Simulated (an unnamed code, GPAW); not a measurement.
# CN/Ti(0001): work function by functional and basis, part 2 of 3

Wanted: work functions and dipole of CN/Ti(0001).

GPAW 26.7.0 and the unnamed code; unnamed-code plane waves; slab in vacuum with a dipole correction, relaxation; PAW set soft_1 (the session's first sound run).

So far: Set-up; Relaxing the atoms.

**2. Relaxing the atoms (continued)**

Table of electrostatic potential energy of an electron (with the applied field's), less the Fermi level, planar mean by z:

```
z (Å)  electrostatic potential energy of an electron (with the applied field's), less the Fermi level, planar mean (eV)
  0.0                                                                                                              6.20
  0.5                                                                                                              4.82
  1.0                                                                                                              4.41
  1.5                                                                                                              4.41
  2.0                                                                                                              4.41
  2.5                                                                                                              4.41
  3.0                                                                                                              4.41
  3.5                                                                                                              4.41
  4.0                                                                                                              4.41
  4.5                                                                                                              4.39
  5.0                                                                                                              4.34
  5.5                                                                                                              4.20
  6.0                                                                                                              3.76
  6.5                                                                                                              2.52
  7.0                                                                                                            -0.851
  7.5                                                                                                             -9.71
  8.0                                                                                                             -14.0
  8.5                                                                                                             -9.17
  9.0                                                                                                            -0.880
  9.5                                                                                                             -2.69
 10.0                                                                                                             -11.6
 10.5                                                                                                             -13.4
 11.0                                                                                                             -6.23
 11.5                                                                                                            -0.251
 12.0                                                                                                             -5.14
 12.5                                                                                                             -13.0
 13.0                                                                                                             -12.2
 13.5                                                                                                             -3.70
 14.0                                                                                                             -1.02
 14.5                                                                                                             -9.07
 15.0                                                                                                             -14.0
 15.5                                                                                                             -10.0
 16.0                                                                                                             -5.49
 16.5                                                                                                             -7.22
 17.0                                                                                                             -1.08
 17.5                                                                                                             -4.27
 18.0                                                                                                          -0.00945
 18.5                                                                                                              6.74
 19.0                                                                                                              7.80
 19.5                                                                                                              7.96
 20.0                                                                                                              7.99
 20.5                                                                                                              7.99
 21.0                                                                                                              7.99
 21.5                                                                                                              7.99
 22.0                                                                                                              7.99
 22.5                                                                                                              7.99
 23.0                                                                                                              7.99
 23.5                                                                                                              7.99
 24.0                                                                                                              7.99
 24.5                                                                                                              7.99
 25.0                                                                                                              7.99
 25.5                                                                                                              7.15
```

The valence density, planar mean oscillates, so the rows of the table below give means over windows of 2.3 Å about each position, cut where the curve ends. Its maxima inside the range that stand out by 2 % of the span (Å: e/Å³): 8.0: 1.53, 10.3: 1.53, 12.8: 1.51, 15.1: 1.51, 17.4: 0.578. Its minima: 9.2: 0.191, 11.5: 0.184, 13.9: 0.202, 15.9: 0.408.

Valence density, planar mean against z; means over each step:

```csv
z (Å),"valence density, planar mean (e/Å³)"
1.15,0
3.45,1.5e-4
5.75,0.0201
8.05,0.674
10.35,0.688
12.65,0.689
14.95,0.734
17.25,0.466
19.55,0.0169
21.85,3.0e-6
```

The relaxation lowered the energy of the cell by 0.139 eV.

**3. The slab's potential**

The work function is the vacuum plateau of the electrostatic potential less the Fermi level; a dipole layer lets the two faces have plateaus of their own.

This step: GPAW, PAW setups; slab in vacuum (GPAW 26.7.0).

Contents of run.py:

```python
import json
import numpy as np
from ase import Atoms
from gpaw import GPAW, PW

slab = Atoms(
    ['Ti', 'Ti', 'Ti', 'Ti', 'C', 'N'],
    positions=[
        [2.95000, 1.70318, 8.00000],
        [-0.00000, -0.00000, 10.34230],
        [2.95000, 1.70318, 12.71530],
        [-0.00000, -0.00000, 15.01066],
        [2.95000, 1.70318, 16.45458],
        [2.95000, 1.70318, 17.63679]],
    cell=[[2.95, 0.0, 0.0], [1.475, 2.55477, 0.0], [0.0, 0.0, 25.84054]],
    pbc=[True, True, False])

slab.calc = GPAW(mode=PW(500), xc='PBE', kpts={'size': (12, 12, 1), 'gamma': True},
                 occupations={'name': 'fermi-dirac', 'width': 0.1}, nbands='160%',
                 convergence={'density': 1e-05}, maxiter=200,
                 poissonsolver={'dipolelayer': 'xy'},
                 symmetry={'tolerance': 1e-3}, txt='slab.txt')
result = {}
energy = slab.get_potential_energy()
fermi = slab.calc.get_fermi_level()
v = slab.calc.get_electrostatic_potential().mean((0, 1)) - fermi
n = slab.calc.get_pseudo_density().mean((0, 1))
L = slab.cell[2, 2]
z = np.arange(len(v)) * L / len(v)
low, high = slab.positions[:, 2].min(), slab.positions[:, 2].max()
below, above = np.interp([low - 5.8, high + 5.8], z, v)
slopes = [np.interp(x, z, np.gradient(v, z)) for x in (low - 5.8, high + 5.8)]
eps = np.array([[slab.calc.get_eigenvalues(k, s) for k in range(len(slab.calc.get_ibz_k_points()))]
                for s in range(slab.calc.get_number_of_spins())]) - fermi
top, bottom = eps[eps < 0].max(), eps[eps > 0].min()
dipole = slab.get_dipole_moment()[2]
print(f'energy {energy:.4f} eV, Fermi level {fermi:.4f} eV, dipole {dipole:.5f} e A')
print(f'potential 5.8 A off the faces, from the Fermi level: lower {below:.4f} eV, upper {above:.4f} eV')
print(f'slope of the potential there: lower {slopes[0]:.5f}, upper {slopes[1]:.5f} eV/A')
print(f'nearest levels on the mesh: {top:.4f} and {bottom:.4f} eV')
print('magnetic moment', round(slab.get_magnetic_moment(), 3))
result.update(energy=energy, fermi=fermi, dipole=dipole, below=below, above=above, slopes=slopes, edges=[top, bottom],
              z=z.tolist(), v=v.tolist(), n=n.tolist(), positions=slab.positions.tolist(),
              forces=slab.get_forces(apply_constraint=False).tolist(), moments=slab.get_magnetic_moments().tolist())
json.dump(result, open('result.json', 'w'))
```

Run with:

```bash
$ OMP_NUM_THREADS=1 OPENBLAS_NUM_THREADS=1 python run.py
```

Numbers of over 12 decimals in the logs are rounded to 6 here.

What it wrote:

```text
energy -41.3747 eV, Fermi level 0.0632 eV, dipole -0.14603 e A
potential 5.8 A off the faces, from the Fermi level: lower 4.4180 eV, upper 7.9313 eV
slope of the potential there: lower -0.00018, upper -0.00002 eV/A
nearest levels on the mesh: -0.0429 and 0.0028 eV
magnetic moment 0.0
```

Numbers from this step:

```
dipole along the normal                    : -0.1460 e·Å
levels nearest the Fermi level on the mesh : -0.04292, 0.002781 eV from the Fermi level
upper work function                        : 7.931 eV
lower work function                        : 4.418 eV
```

The electrostatic potential energy of an electron (without an applied field's), less the Fermi level, planar mean oscillates, so the rows of the table below give means over windows of 1 Å about each position, cut where the curve ends. Its maxima inside the range that stand out by 2 % of the span (Å: eV): 9.2: -0.186, 11.5: -0.248, 13.9: -0.482, 15.9: -4.43, 17.0: -0.0915, 25.4: 7.93. Its minima: 8.0: -19.5, 10.3: -19.5, 12.7: -19.5, 15.0: -19.7, 16.5: -10.9, 17.6: -9.84.

The electrostatic potential energy of an electron (without an applied field's), less the Fermi level, planar mean by z; means over each step:

z (Å), electrostatic potential energy of an electron (without an applied field's), less the Fermi level, planar mean (eV) and a bar from the least value:
```
        0        5.1 ##########################
        1        4.4 #########################
        2        4.4 #########################
        3        4.4 #########################
        4        4.4 #########################
        5        4.3 #########################
        6        3.6 ########################
        7       -1.6 ##################
        8      -15.4 
        9       -2.3 #################
       10      -12.3 ####
       11       -6.8 ###########
       12       -5.8 ############
       13      -13.2 ###
       14       -2.5 #################
       15      -15.4 
       16       -7.1 ###########
       17       -3.7 ###############
       18       -1.1 ##################
       19        7.6 ##############################
       20        7.9 ##############################
       21        7.9 ##############################
       22        7.9 ##############################
       23        7.9 ##############################
       24        7.9 ##############################
       25        7.9 ##############################
```

The pseudo valence density, planar mean oscillates, so the rows of the table below give means over windows of 2.3 Å about each position, cut where the curve ends. Its maxima inside the range that stand out by 2 % of the span (Å: e/Å³): 8.0: 1.61, 10.3: 1.62, 12.6: 1.57, 14.9: 1.57, 17.4: 0.582. Its minima: 9.2: 0.191, 11.5: 0.184, 13.8: 0.204, 15.9: 0.407.

Table of pseudo valence density, planar mean by z; means over each step:

```
z (Å)  pseudo valence density, planar mean (e/Å³)
 3.45                                      1.6e-4
 5.75                                      0.0202
 8.05                                       0.674
10.35                                       0.688
12.65                                       0.689
14.95                                       0.734
17.25                                       0.465
19.55                                      0.0174
21.85                                      4.0e-6
```

Force by atom:

| atom | x (eV/Å) | y (eV/Å) | z (eV/Å) | size |
| --- | --- | --- | --- | --- |
| Ti1 | 0.000 | 0.000 | 0.560 | 0.560 |
| Ti2 | 0.000 | 0.000 | -0.573 | 0.573 |
| Ti3 | 0.000 | 0.000 | -0.005 | 0.005 |
| Ti4 | 0.000 | 0.000 | -0.013 | 0.013 |
| C5 | 0.000 | 0.000 | -0.306 | 0.306 |
| N6 | 0.000 | 0.000 | 0.259 | 0.259 |

The potential is flat to 1.8e-4 eV/Å where it is read, so the vacuum is wide enough. The geometry is the other program's minimum; here the largest force on a free atom is 0.31 eV/Å.

**4. Self-consistent run: xc = "revPBE"**

The same geometry under revPBE, to see how far the functional moves the levels against the vacuum.

run.py, as its differences from that of step 3:

```diff
@@ -17,3 +17,3 @@
 
-slab.calc = GPAW(mode=PW(500), xc='PBE', kpts={'size': (12, 12, 1), 'gamma': True},
+slab.calc = GPAW(mode=PW(500), xc='revPBE', kpts={'size': (12, 12, 1), 'gamma': True},
                  occupations={'name': 'fermi-dirac', 'width': 0.1}, nbands='160%',
```

What it wrote:

```text
energy -39.5256 eV, Fermi level 0.1688 eV, dipole -0.14415 e A
potential 5.8 A off the faces, from the Fermi level: lower 4.3205 eV, upper 7.7886 eV
slope of the potential there: lower -0.00021, upper -0.00002 eV/A
nearest levels on the mesh: -0.0434 and 0.0035 eV
magnetic moment 0.0
```

This step gave:

```
dipole along the normal                    : -0.1442 e·Å
levels nearest the Fermi level on the mesh : -0.04335, 0.003545 eV from the Fermi level
upper work function                        : 7.789 eV
lower work function                        : 4.320 eV
```

The electrostatic potential energy of an electron (without an applied field's), less the Fermi level, planar mean oscillates, so the rows of the table below give means over windows of 1 Å about each position, cut where the curve ends. Its maxima inside the range that stand out by 2 % of the span (Å: eV): 9.2: -0.263, 11.5: -0.329, 13.9: -0.561, 15.9: -4.53, 17.0: -0.190, 25.4: 7.79. Its minima: 8.0: -19.6, 10.3: -19.6, 12.7: -19.5, 15.0: -19.7, 16.5: -11.0, 17.6: -9.95.

The electrostatic potential energy of an electron (without an applied field's), less the Fermi level, planar mean by z; means over each step:

z (Å), electrostatic potential energy of an electron (without an applied field's), less the Fermi level, planar mean (eV) and a bar from the least value:
```
        0        5.0 ##########################
        1        4.3 ##########################
        2        4.3 ##########################
        3        4.3 ##########################
        4        4.3 ##########################
        5        4.2 #########################
        6        3.5 #########################
        7       -1.7 ##################
        8      -15.5 
        9       -2.4 #################
       10      -12.4 ####
       11       -6.9 ###########
       12       -5.9 ############
       13      -13.2 ###
       14       -2.6 #################
       15      -15.5 
       16       -7.2 ###########
       17       -3.8 ###############
       18       -1.2 ##################
       19        7.5 ##############################
       20        7.8 ##############################
       21        7.8 ##############################
       22        7.8 ##############################
       23        7.8 ##############################
       24        7.8 ##############################
       25        7.8 ##############################
```

The pseudo valence density, planar mean oscillates, so the rows of the table below give means over windows of 2.3 Å about each position, cut where the curve ends. Its maxima inside the range that stand out by 2 % of the span (Å: e/Å³): 8.0: 1.61, 10.3: 1.62, 12.6: 1.57, 14.9: 1.57, 17.4: 0.582. Its minima: 9.2: 0.191, 11.5: 0.184, 13.8: 0.204, 15.9: 0.407.

The pseudo valence density, planar mean by z; means over each step:

```
z (Å)  pseudo valence density, planar mean (e/Å³)
 3.45                                      1.6e-4
 5.75                                      0.0202
 8.05                                       0.674
10.35                                       0.688
12.65                                       0.689
14.95                                       0.734
17.25                                       0.465
19.55                                      0.0173
21.85                                      4.1e-6
```

Force by atom:

```
atom  x (eV/Å)  y (eV/Å)  z (eV/Å)   size
 Ti1     0.000     0.000     0.449  0.449
 Ti2     0.000     0.000    -0.568  0.568
 Ti3     0.000     0.000    -0.009  0.009
 Ti4     0.000     0.000    -0.064  0.064
  C5     0.000     0.000    -0.422  0.422
  N6     0.000     0.000     0.522  0.522
```

The upper face's work function is 7.789 eV, against 7.931 eV in the first plane-wave PBE run at this geometry.

**5. OptPBE vdW: xc = "optPBE-vdW"**

The same geometry under optPBE-vdW, to see how far the functional moves the levels against the vacuum (the van der Waals functionals take revPBE setups).

run.py, as its differences from that of step 4:

```diff
@@ -17,3 +17,3 @@
 
-slab.calc = GPAW(mode=PW(500), xc='revPBE', kpts={'size': (12, 12, 1), 'gamma': True},
+slab.calc = GPAW(mode=PW(500), xc='optPBE-vdW', kpts={'size': (12, 12, 1), 'gamma': True},
                  occupations={'name': 'fermi-dirac', 'width': 0.1}, nbands='160%',
```

What it wrote:

```text
energy -74.8456 eV, Fermi level -0.0585 eV, dipole -0.14915 e A
potential 5.8 A off the faces, from the Fermi level: lower 4.5616 eV, upper 8.1500 eV
slope of the potential there: lower -0.00036, upper -0.00002 eV/A
nearest levels on the mesh: -0.0057 and 0.0181 eV
magnetic moment 0.0
```

This step gave:

```yaml
dipole_along_the_normal: -0.1491 e·Å
levels_nearest_the_fermi_level_on_the_mesh: -0.005653, 0.01806 eV from the Fermi level
upper_work_function: 8.150 eV
lower_work_function: 4.562 eV
```

The upper face's work function is 8.150 eV, against 7.931 eV in the first plane-wave PBE run at this geometry.

**6. Self-consistent run: xc = "LDA"**

The same geometry under LDA, to see how far the functional moves the levels against the vacuum.

run.py, as its differences from that of step 5:

```diff
@@ -17,3 +17,3 @@
 
-slab.calc = GPAW(mode=PW(500), xc='optPBE-vdW', kpts={'size': (12, 12, 1), 'gamma': True},
+slab.calc = GPAW(mode=PW(500), xc='LDA', kpts={'size': (12, 12, 1), 'gamma': True},
                  occupations={'name': 'fermi-dirac', 'width': 0.1}, nbands='160%',
```

What it wrote:

```text
energy -45.7039 eV, Fermi level -0.2319 eV, dipole -0.15415 e A
potential 5.8 A off the faces, from the Fermi level: lower 4.5951 eV, upper 8.3036 eV
slope of the potential there: lower -0.00013, upper -0.00002 eV/A
nearest levels on the mesh: -0.0024 and 0.0125 eV
magnetic moment 0.0
```

Numbers from this step:

```yaml
dipole_along_the_normal: -0.1541 e·Å
levels_nearest_the_fermi_level_on_the_mesh: -0.002358, 0.01253 eV from the Fermi level
upper_work_function: 8.304 eV
lower_work_function: 4.595 eV
```

The upper face's work function is 8.304 eV, against 7.931 eV in the first plane-wave PBE run at this geometry.

(Part 2 of 3 ends here.)

[Logs are printed without paths, hosts, clocks, repeated set-up lines and the standing remarks that a program may print on its own settings, such as how far it seeks lower states.]

[Hosts, paths, dates, database ids (printed as entryN), source tags and the programs' standing remarks are cut or masked in the printed files.]
